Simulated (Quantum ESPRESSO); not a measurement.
# Carriers in Ba2SeO (invented, CuAu-ordered zincblende type)

How do electrons and holes move in Ba2SeO (invented, CuAu-ordered zincblende type)? Find the band edges, their curvature and the transport coefficients against doping.

Main program and level: Quantum ESPRESSO 7.5; DFT PBE, scalar-relativistic, plane waves, GBRV ultrasoft pseudopotentials.

Most raw output is cut from this account.

## (1) Starting point

The structure is tetragonal, space group P-4m2 (No. 115). Conventional cell: a = 4.948 Å, b = 4.948 Å, c = 6.997 Å, α = 90.00°, β = 90.00°, γ = 90.00°. Nearest to O lie 4 Ba at 3.03 Å. Nearest to Se lie 4 Ba at 3.03 Å. Ba has 2 O at 3.03 Å and 2 Se at 3.03 Å nearest. Farther neighbours and most contacts between anions are not listed.

Coordinates:

```cif
data_structure
_symmetry_space_group_name_H-M 'P-4m2'
_symmetry_Int_Tables_number 115
_cell_length_a 4.9480
_cell_length_b 4.9480
_cell_length_c 6.9975
_cell_angle_alpha 90.000
_cell_angle_beta 90.000
_cell_angle_gamma 90.000
_cell_volume 171.32
loop_
_atom_site_label
_atom_site_type_symbol
_atom_site_symmetry_multiplicity
_atom_site_Wyckoff_symbol
_atom_site_fract_x
_atom_site_fract_y
_atom_site_fract_z
_atom_site_occupancy
O1 O 1 a 0.00000 0.00000 0.00000 1
Se1 Se 1 c 0.50000 0.50000 0.50000 1
Ba1 Ba 2 g 0.00000 0.50000 0.25000 1
```

## (2) A first look on a coarse mesh

A cheap first run: it tells metal from semiconductor and sets the mesh and the occupations of what follows.

Input file probe.in:

```
&CONTROL
  calculation = 'scf'
  prefix      = 'x'
  outdir      = './tmp'
  pseudo_dir  = './pseudo'
  tprnfor     = .true.
  tstress     = .true.
  verbosity   = 'high'
/
&SYSTEM
  ibrav       = 0
  nat         = 4
  ntyp        = 3
  ecutwfc     = 45.0
  ecutrho     = 270.0
  occupations = 'smearing'
  smearing    = 'gaussian'
  degauss     = 0.01
/
&ELECTRONS
  conv_thr         = 1.0d-07
  mixing_beta      = 0.7
  electron_maxstep = 100
/
ATOMIC_SPECIES
 O      15.9990  O.upf
 Se     78.9710  Se.upf
 Ba    137.3270  Ba.upf
CELL_PARAMETERS angstrom
     4.947970000    0.000000000    0.000000000
     0.000000000    4.947970000    0.000000000
     0.000000000    0.000000000    6.997490000
ATOMIC_POSITIONS crystal
 O      0.000000000   0.000000000   0.000000000
 Se     0.500000000   0.500000000   0.500000000
 Ba     0.000000000   0.500000000   0.250000000
 Ba     0.500000000   0.000000000   0.750000000
K_POINTS automatic
 4 4 4 0 0 0
```

Run with:

```bash
$ OMP_NUM_THREADS=1 mpirun -n 4 pw.x -nk 4 -in probe.in > probe.out
```

The job ended after 22 s (4 MPI ranks of Arm Neoverse V1, shared host; peak memory 0.25 GiB; 88 s of CPU time).

A gap read on the k-mesh alone can miss the band edges.

This step gave:

| Item | Value |
| --- | --- |
| free energy | -2950.1899 eV |
| energy per atom | -737.5475 eV |
| volume per atom | 42.83 Å³ |
| pressure | -2.032 GPa |
| gap on the ground-state mesh | 1.452 eV |

Force by atom:

```csv
atom,x (eV/Å),y (eV/Å),z (eV/Å),size
O1,0.00,0.00,0.00,0.00
Se2,0.00,0.00,0.00,0.00
Ba3,0.00,0.00,-2.07,2.07
Ba4,0.00,0.00,2.07,2.07
```

The cell starts stretched (-2.0 GPa), and the mesh shows a gap of 1.45 eV.

## (3) Relaxing the structure

Band edges move by tens of meV for each per cent of volume, so cell and ions are relaxed before anything is read from the bands.

Input file relax.in:

```
&CONTROL
  calculation   = 'vc-relax'
  prefix        = 'x'
  outdir        = './tmp'
  pseudo_dir    = './pseudo'
  tprnfor       = .true.
  tstress       = .true.
  forc_conv_thr = 2.0d-05
  etot_conv_thr = 1.0d-07
  nstep         = 40
/
&SYSTEM
  ibrav       = 0
  nat         = 4
  ntyp        = 3
  ecutwfc     = 45.0
  ecutrho     = 270.0
  occupations = 'fixed'
  nbnd        = 18
/
&ELECTRONS
  conv_thr         = 1.0d-11
  mixing_beta      = 0.7
  electron_maxstep = 100
/
&IONS
/
&CELL
  press_conv_thr = 0.1
/
ATOMIC_SPECIES
 O      15.9990  O.upf
 Se     78.9710  Se.upf
 Ba    137.3270  Ba.upf
CELL_PARAMETERS angstrom
     4.947970000    0.000000000    0.000000000
     0.000000000    4.947970000    0.000000000
     0.000000000    0.000000000    6.997490000
ATOMIC_POSITIONS crystal
 O      0.000000000   0.000000000   0.000000000
 Se     0.500000000   0.500000000   0.500000000
 Ba     0.000000000   0.500000000   0.250000000
 Ba     0.500000000   0.000000000   0.750000000
K_POINTS automatic
 6 6 4 0 0 0
```

Run with:

```bash
$ OMP_NUM_THREADS=1 mpirun -n 4 pw.x -nk 4 -in relax.in > relax.out
```

Wall time 10 min (4 MPI ranks); peak memory 0.27 GiB; 41 min of CPU time.

Relaxation path (22 of 26):

```csv
step,energy less that of the first step (eV),largest force (eV/Å),volume (Å³)
1,0.0000,2.0698,171.32
2,-0.1912,1.8824,169.55
3,-0.4534,1.5936,166.62
5,-1.1065,0.3726,153.52
6,-1.1746,0.2734,146.42
7,-1.1807,0.1447,146.87
8,-1.1864,0.0385,146.14
9,-1.1903,0.0301,144.45
11,-1.1908,0.0022,143.71
12,-1.1908,0.0006,143.71
13,-1.1908,0.0010,143.71
14,-1.1908,0.0023,143.71
15,-1.1908,0.0036,143.71
16,-1.1908,0.0050,143.71
18,-1.1909,0.0079,143.71
19,-1.1909,0.0093,143.70
20,-1.1910,0.0101,143.69
21,-1.1910,0.0097,143.67
22,-1.1911,0.0069,143.64
24,-1.1911,0.0018,143.62
25,-1.1911,0.0002,143.62
26,-1.1862,0.0003,143.62
```

```csv
"conventional cell, symmetrised",before,after,change
a (Å),4.948,4.685,-5.3 %
b (Å),4.948,4.685,-5.3 %
c (Å),6.997,6.542,-6.5 %
volume (Å³/atom),42.83,35.90,-16.2 %
```

The atoms that moved most (Å, as changes of fractional coordinates times the final cell):

```csv
atom,dx,dy,dz,length
Ba3,0.000,0.000,-0.403,0.403
Ba4,0.000,0.000,0.403,0.403
```

Final coordinates:

```xyz
4
Lattice="4.6854 0.0000 0.0000 0.0000 4.6854 0.0000 0.0000 0.0000 6.5423" Properties=species:S:1:pos:R:3 pbc="T T T"
O     0.0000    0.0000    0.0000
Se    2.3427    2.3427    3.2711
Ba    0.0000    2.3427    1.2328
Ba    2.3427    0.0000    5.3095
```

Numbers from this step:

```
free energy                  : -2951.3759 eV
energy per atom              : -737.8440 eV
volume per atom              : 35.90 Å³
pressure                     : 0.01367 GPa
gap on the ground-state mesh : 1.832 eV
```

The relaxation ends with a largest force of 3.1e-4 eV/Å.

## (4) Ground state

The self-consistent density of the unstrained cell, on which its band runs build.

Input file scf.in:

```
&CONTROL
  calculation = 'scf'
  prefix      = 'x'
  outdir      = './tmp'
  pseudo_dir  = './pseudo'
  tprnfor     = .true.
  tstress     = .true.
/
&SYSTEM
  ibrav       = 0
  nat         = 4
  ntyp        = 3
  ecutwfc     = 45.0
  ecutrho     = 270.0
  occupations = 'fixed'
  nbnd        = 18
/
&ELECTRONS
  conv_thr         = 1.0d-12
  mixing_beta      = 0.7
  electron_maxstep = 100
/
ATOMIC_SPECIES
 O      15.9990  O.upf
 Se     78.9710  Se.upf
 Ba    137.3270  Ba.upf
CELL_PARAMETERS angstrom
     4.685353978    0.000000000    0.000000000
     0.000000000    4.685353978    0.000000000
     0.000000000    0.000000000    6.542255405
ATOMIC_POSITIONS crystal
 O      0.000000000   0.000000000   0.000000000
 Se     0.500000000   0.500000000   0.500000000
 Ba     0.000000000   0.500000000   0.188431435
 Ba     0.500000000   0.000000000   0.811568565
K_POINTS automatic
 6 6 4 0 0 0
```

Run with:

```bash
$ OMP_NUM_THREADS=1 mpirun -n 4 pw.x -nk 4 -in scf.in > scf.out
```

Wall time 35 s (4 MPI ranks); peak memory 0.22 GiB; 2.3 min of CPU time.

At this level the gap is 1.83 eV on the k-mesh of the self-consistent run, which can miss the band edges.

## (5) Band mesh and path

A mesh of 12×12×10 points at fixed density shows where the extrema lie and feeds the interpolation.

nscf.in, as its differences from scf.in of step 4:

```diff
@@ -1,3 +1,4 @@
 &CONTROL
-  calculation = 'scf'
+  verbosity = 'high'
+  calculation = 'nscf'
   prefix      = 'x'
@@ -5,6 +6,5 @@
   pseudo_dir  = './pseudo'
-  tprnfor     = .true.
-  tstress     = .true.
 /
 &SYSTEM
+  nbnd = 26
   ibrav       = 0
@@ -15,5 +15,6 @@
   occupations = 'fixed'
-  nbnd        = 18
 /
 &ELECTRONS
+  diago_full_acc = .true.
+  diago_thr_init = 1.0d-9
   conv_thr         = 1.0d-12
@@ -36,2 +37,2 @@
 K_POINTS automatic
- 6 6 4 0 0 0
+ 12 12 10 0 0 0
```

Run with:

```bash
$ OMP_NUM_THREADS=1 mpirun -n 4 pw.x -nk 4 -in nscf.in > nscf.out
```

Run time: 96 s. Hardware: 4 MPI ranks; peak memory 0.17 GiB; 6.4 min of CPU time.

This step gave:

* gap on the band mesh: 1.832 eV

## (6) Bands along a path

Eigenvalues along a path through the zone show the dispersion between the points of the mesh.

A path through the symmetry points, for the eye.

bands.in, as its differences from nscf.in of step 5:

```diff
@@ -2,3 +2,3 @@
   verbosity = 'high'
-  calculation = 'nscf'
+  calculation = 'bands'
   prefix      = 'x'
@@ -36,3 +36,12 @@
  Ba     0.500000000   0.000000000   0.811568565
-K_POINTS automatic
- 12 12 10 0 0 0
+K_POINTS crystal
+ 75
+   0.000000000  0.000000000  0.000000000 1
+   0.000000000  0.062500000  0.000000000 1
+   0.000000000  0.125000000  0.000000000 1
+   0.000000000  0.187500000  0.000000000 1
+   0.000000000  0.250000000  0.000000000 1
+   0.000000000  0.312500000  0.000000000 1
+   0.000000000  0.375000000  0.000000000 1
+   0.000000000  0.437500000  0.000000000 1
+      [... 67 more points cut here ...]
```

Run with:

```bash
$ OMP_NUM_THREADS=1 mpirun -n 4 pw.x -nk 4 -in bands.in > bands.out
```

It took 42 s on 4 MPI ranks; peak memory 0.16 GiB.

The electronic bands at the labelled points (eV, zero at the Fermi or highest occupied level of the dense run; v1 is the highest filled band, c1 the lowest empty one):

```csv
point,v4,v3,v2,v1,c1,c2,c3,c4
Γ,-0.87,-0.87,0.00,0.00,1.83,3.25,4.15,5.11
halfway,-0.83,-0.75,-0.31,-0.10,2.38,3.85,4.21,4.30
X,-0.80,-0.68,-0.59,-0.20,3.05,3.94,4.36,4.77
halfway,-0.67,-0.59,-0.25,-0.18,2.99,4.00,4.02,4.75
M,-0.42,-0.31,-0.31,-0.08,3.14,3.62,4.33,4.33
halfway,-0.77,-0.54,-0.30,-0.21,2.66,3.94,4.12,4.44
Γ,-0.87,-0.87,0.00,0.00,1.83,3.25,4.15,5.11
halfway,-0.79,-0.79,-0.12,-0.12,2.41,3.38,4.40,5.19
Z,-0.67,-0.67,-0.28,-0.28,3.14,3.73,4.27,4.87
halfway,-0.74,-0.60,-0.50,-0.30,3.30,3.69,4.66,5.07
R,-0.74,-0.73,-0.60,-0.32,3.02,4.52,4.78,4.94
halfway,-0.66,-0.63,-0.42,-0.29,2.98,4.05,4.10,4.33
A,-0.61,-0.61,-0.40,-0.07,3.12,3.64,3.64,3.71
halfway,-0.76,-0.55,-0.47,-0.40,3.15,4.03,4.44,4.59
Z,-0.67,-0.67,-0.28,-0.28,3.14,3.73,4.27,4.87
jump to X,-0.80,-0.68,-0.59,-0.20,3.05,3.94,4.36,4.77
halfway,-0.80,-0.69,-0.60,-0.26,3.05,4.34,4.39,4.85
R,-0.74,-0.73,-0.60,-0.32,3.02,4.52,4.78,4.94
jump to M,-0.42,-0.31,-0.31,-0.08,3.14,3.62,4.33,4.33
halfway,-0.41,-0.41,-0.41,-0.08,3.13,3.66,3.96,3.96
A,-0.61,-0.61,-0.40,-0.07,3.12,3.64,3.64,3.71
```

On this path the gap is direct, 1.83 eV, with the valence top at Γ and the conduction bottom at Γ.

## (7) Locating the extrema

An extremum need not lie on a mesh point. Small steps around each candidate give slope and curvature, and a Newton step moves towards the true extremum.

bands.in, as its differences from that of step 6:

```diff
@@ -37,11 +37,21 @@
 K_POINTS crystal
- 75
-   0.000000000  0.000000000  0.000000000 1
-   0.000000000  0.062500000  0.000000000 1
-   0.000000000  0.125000000  0.000000000 1
-   0.000000000  0.187500000  0.000000000 1
-   0.000000000  0.250000000  0.000000000 1
-   0.000000000  0.312500000  0.000000000 1
-   0.000000000  0.375000000  0.000000000 1
-   0.000000000  0.437500000  0.000000000 1
-      [... 67 more points cut here ...]
+ 19
+   0.416666667 -0.500000000  0.000000000 1
+   0.452475067 -0.500000000  0.000000000 1
+   0.416666667 -0.464191600  0.000000000 1
+   0.416666667 -0.500000000  0.050000000 1
+   0.441987029 -0.474679637  0.000000000 1
+   0.441987029 -0.525320363  0.000000000 1
+   0.441987029 -0.500000000  0.035355339 1
+   0.441987029 -0.500000000 -0.035355339 1
+   0.416666667 -0.474679637  0.035355339 1
+   0.416666667 -0.474679637 -0.035355339 1
+   0.380858267 -0.500000000  0.000000000 1
+   0.416666667 -0.535808400  0.000000000 1
+   0.416666667 -0.500000000 -0.050000000 1
+   0.391346304 -0.525320363  0.000000000 1
+   0.391346304 -0.474679637  0.000000000 1
+   0.391346304 -0.500000000 -0.035355339 1
+   0.391346304 -0.500000000  0.035355339 1
+   0.416666667 -0.525320363 -0.035355339 1
+   0.416666667 -0.525320363  0.035355339 1
```

It took 14 s on 4 MPI ranks; peak memory 0.16 GiB.

## (8) Search between mesh points

Input file bands.in:

```
&CONTROL
  verbosity = 'high'
  calculation = 'bands'
  prefix      = 'x'
  outdir      = './tmp'
  pseudo_dir  = './pseudo'
/
&SYSTEM
  nbnd = 26
  ibrav       = 0
  nat         = 4
  ntyp        = 3
  ecutwfc     = 45.0
  ecutrho     = 270.0
  occupations = 'fixed'
/
&ELECTRONS
  diago_full_acc = .true.
  diago_thr_init = 1.0d-9
  conv_thr         = 1.0d-12
  mixing_beta      = 0.7
  electron_maxstep = 100
/
ATOMIC_SPECIES
 O      15.9990  O.upf
 Se     78.9710  Se.upf
 Ba    137.3270  Ba.upf
CELL_PARAMETERS angstrom
     4.685353978    0.000000000    0.000000000
     0.000000000    4.685353978    0.000000000
     0.000000000    0.000000000    6.542255405
ATOMIC_POSITIONS crystal
 O      0.000000000   0.000000000   0.000000000
 Se     0.500000000   0.500000000   0.500000000
 Ba     0.000000000   0.500000000   0.188431435
 Ba     0.500000000   0.000000000   0.811568565
K_POINTS crystal
 19
   0.425129752 -0.500000000  0.000000000 1
   0.437065885 -0.500000000  0.000000000 1
   0.425129752 -0.488063867  0.000000000 1
   0.425129752 -0.500000000  0.016666667 1
   0.433569873 -0.491559879  0.000000000 1
   0.433569873 -0.508440121  0.000000000 1
   0.433569873 -0.500000000  0.011785113 1
   0.433569873 -0.500000000 -0.011785113 1
   0.425129752 -0.491559879  0.011785113 1
   0.425129752 -0.491559879 -0.011785113 1
   0.413193619 -0.500000000  0.000000000 1
   0.425129752 -0.511936133  0.000000000 1
   0.425129752 -0.500000000 -0.016666667 1
   0.416689631 -0.508440121  0.000000000 1
   0.416689631 -0.491559879  0.000000000 1
   0.416689631 -0.500000000 -0.011785113 1
   0.416689631 -0.500000000  0.011785113 1
   0.425129752 -0.508440121 -0.011785113 1
   0.425129752 -0.508440121  0.011785113 1
```

Elapsed: 14 s, on 4 MPI ranks; peak memory 0.16 GiB; 56 s of CPU time.

## (9) Curvature at the band edges

The curvature is taken from levels at small steps around each extremum, in 13 directions and at two step lengths.

Input file bands.in:

```
&CONTROL
  verbosity = 'high'
  calculation = 'bands'
  prefix      = 'x'
  outdir      = './tmp'
  pseudo_dir  = './pseudo'
/
&SYSTEM
  nbnd = 26
  ibrav       = 0
  nat         = 4
  ntyp        = 3
  ecutwfc     = 45.0
  ecutrho     = 270.0
  occupations = 'fixed'
/
&ELECTRONS
  diago_full_acc = .true.
  diago_thr_init = 1.0d-9
  conv_thr         = 1.0d-12
  mixing_beta      = 0.7
  electron_maxstep = 100
/
ATOMIC_SPECIES
 O      15.9990  O.upf
 Se     78.9710  Se.upf
 Ba    137.3270  Ba.upf
CELL_PARAMETERS angstrom
     4.685353978    0.000000000    0.000000000
     0.000000000    4.685353978    0.000000000
     0.000000000    0.000000000    6.542255405
ATOMIC_POSITIONS crystal
 O      0.000000000   0.000000000   0.000000000
 Se     0.500000000   0.500000000   0.500000000
 Ba     0.000000000   0.500000000   0.188431435
 Ba     0.500000000   0.000000000   0.811568565
K_POINTS crystal
 159
   0.000000000  0.000000000  0.000000000 1
   0.005965578  0.000000000  0.000000000 1
   0.000000000  0.005965578  0.000000000 1
   0.000000000  0.000000000  0.008329858 1
   0.004218301  0.004218301  0.000000000 1
   0.004218301 -0.004218301  0.000000000 1
   0.004218301  0.000000000  0.005890099 1
   0.004218301  0.000000000 -0.005890099 1
      [... 151 more points cut here ...]
```

Wall time 94 s (4 MPI ranks); peak memory 0.17 GiB; 6.3 min of CPU time.

Numbers from this step:

```
gap                             : 1.832 eV
least direct gap at the extrema : 1.832 eV
```

Principal masses from central differences at 0.008 and 0.03 1/Å; none where several bands meet, where no mass tensor could be fitted or where the gap at the point is too small for a parabola; 0.04 and 0.08 1/Å away from Γ, extrapolated to zero step, since the plane-wave count jumps with k; further search points (duplicates, points on the flank of a listed extremum, points without a mass tensor) are left out. Band extrema:

```csv
band,point,k1,k2,k3,valleys in the zone,degeneracy,E - E_VBM (eV),direct gap there (eV),m1 (m_e),m2 (m_e),m3 (m_e),DOS mass of one valley (m_e),conductivity mass (m_e),non-parabolicity (1/eV)
conduction,Γ,0,0,0,1,1,1.832,1.832,0.319,0.476,0.476,0.416,0.409,-
valence,Γ,0,0,0,1,2,0,1.832,-,-,-,-,-,-
```

Cartesian directions of the cell. Directional masses, by row:

```csv
band,point,branch from the edge,offset from the edge (eV),m along 100 (m_e),m along 010 (m_e),m along 001 (m_e),m along 110 (m_e),m along 101 (m_e),m along 011 (m_e),m along 111 (m_e)
conduction,Γ,1,0,0.476,0.476,0.319,0.476,0.382,0.382,0.409
valence,Γ,1,0,3.35,3.35,1.63,1.69,2.19,2.19,1.68
valence,Γ,2,0,0.916,0.916,1.63,1.25,1.17,1.17,1.35
```

The band alignment (eV, zero at the valence-band maximum):

```csv
,energy (eV)
conduction Γ,1.83
valence Γ,0.00
valence Γ,0.00
valence general,-0.07
```

The refined gap is 1.832 eV, within a few meV of the value on the ground-state mesh. Spin–orbit coupling is left out, and with these heavy atoms it can move the edges and change the masses.

(Continued in part 2 of 2.)

[Launcher and loader lines and one remark on files are left out of these logs.]

[Logs are printed without paths, hosts, clocks, repeated set-up lines and the standing remarks that a program may print on its own settings, such as how far it seeks lower states.]

[Hosts, paths, dates, database ids (printed as entryN), source tags and the programs' standing remarks are cut or masked in the printed files.]
